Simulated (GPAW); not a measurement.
Computed results, one entry a study.

```
! title: A Bi chain with one O atom in line: converging a transmission
! method: GPAW LCAO, PAW setups; Landauer transmission from Green's functions with principal layers (ASE), zero bias (and 1 further level or step)
! program: GPAW 26.7.0
! settings of one run: DZP basis, PBE, grid spacing 0.18 Å, smearing width 0.1 eV, energies (-2, 2, 0.05) eV, broadening 0.0001 eV, 1×1×3 SCF mesh, 19 k-points along the leads, period 5.8 Å, temperature 200 K, bias (0.1, 0.2, 0.5, 1, 1.5, 2) V
! cost: 17 runs, 21 min in all on 2 threads of Intel Xeon Platinum 8259CL at 2.50GHz (Skylake/Cascade Lake), shared host (the runs of this entry)
! notes: The geometry was built from estimated bond lengths and not relaxed, so the numbers describe this model structure. Spin-orbit coupling is left out, which matters for the heavy atoms here. The currents use the zero-bias T(E) throughout, which holds only while the bias is small against the distance to the nearest feature.
! conductance at the base settings: 1.80 G₀
! range over the k-points along the junction cell (1 to 6): 1.80 to 1.81 G₀
! range over the k-points along the lead (2 to 30): 1.79 to 1.88 G₀
! range over the width of the vacuum box (5 to 13 Å): 1.80 to 2.03 G₀
! range over the density threshold (1.0e-6 to 0.1): 1.79 to 1.80 G₀
CELL_PARAMETERS angstrom
9.00000 0.00000 0.00000
0.00000 9.00000 0.00000
0.00000 0.00000 24.16440
ATOMIC_POSITIONS crystal
Bi 0.50000 0.50000 0.06001
Bi 0.50000 0.50000 0.18002
Bi 0.50000 0.50000 0.30003
Bi 0.50000 0.50000 0.42004
O 0.50000 0.50000 0.50000
Bi 0.50000 0.50000 0.57996
Bi 0.50000 0.50000 0.69997
Bi 0.50000 0.50000 0.81998
Bi 0.50000 0.50000 0.93999
```

[Logs are printed without paths, hosts, clocks, repeated set-up lines and the standing remarks that a program may print on its own settings, such as how far it seeks lower states.]

[Hosts, paths, dates, database ids (printed as entryN), source tags and the programs' standing remarks are cut or masked in the printed files.]
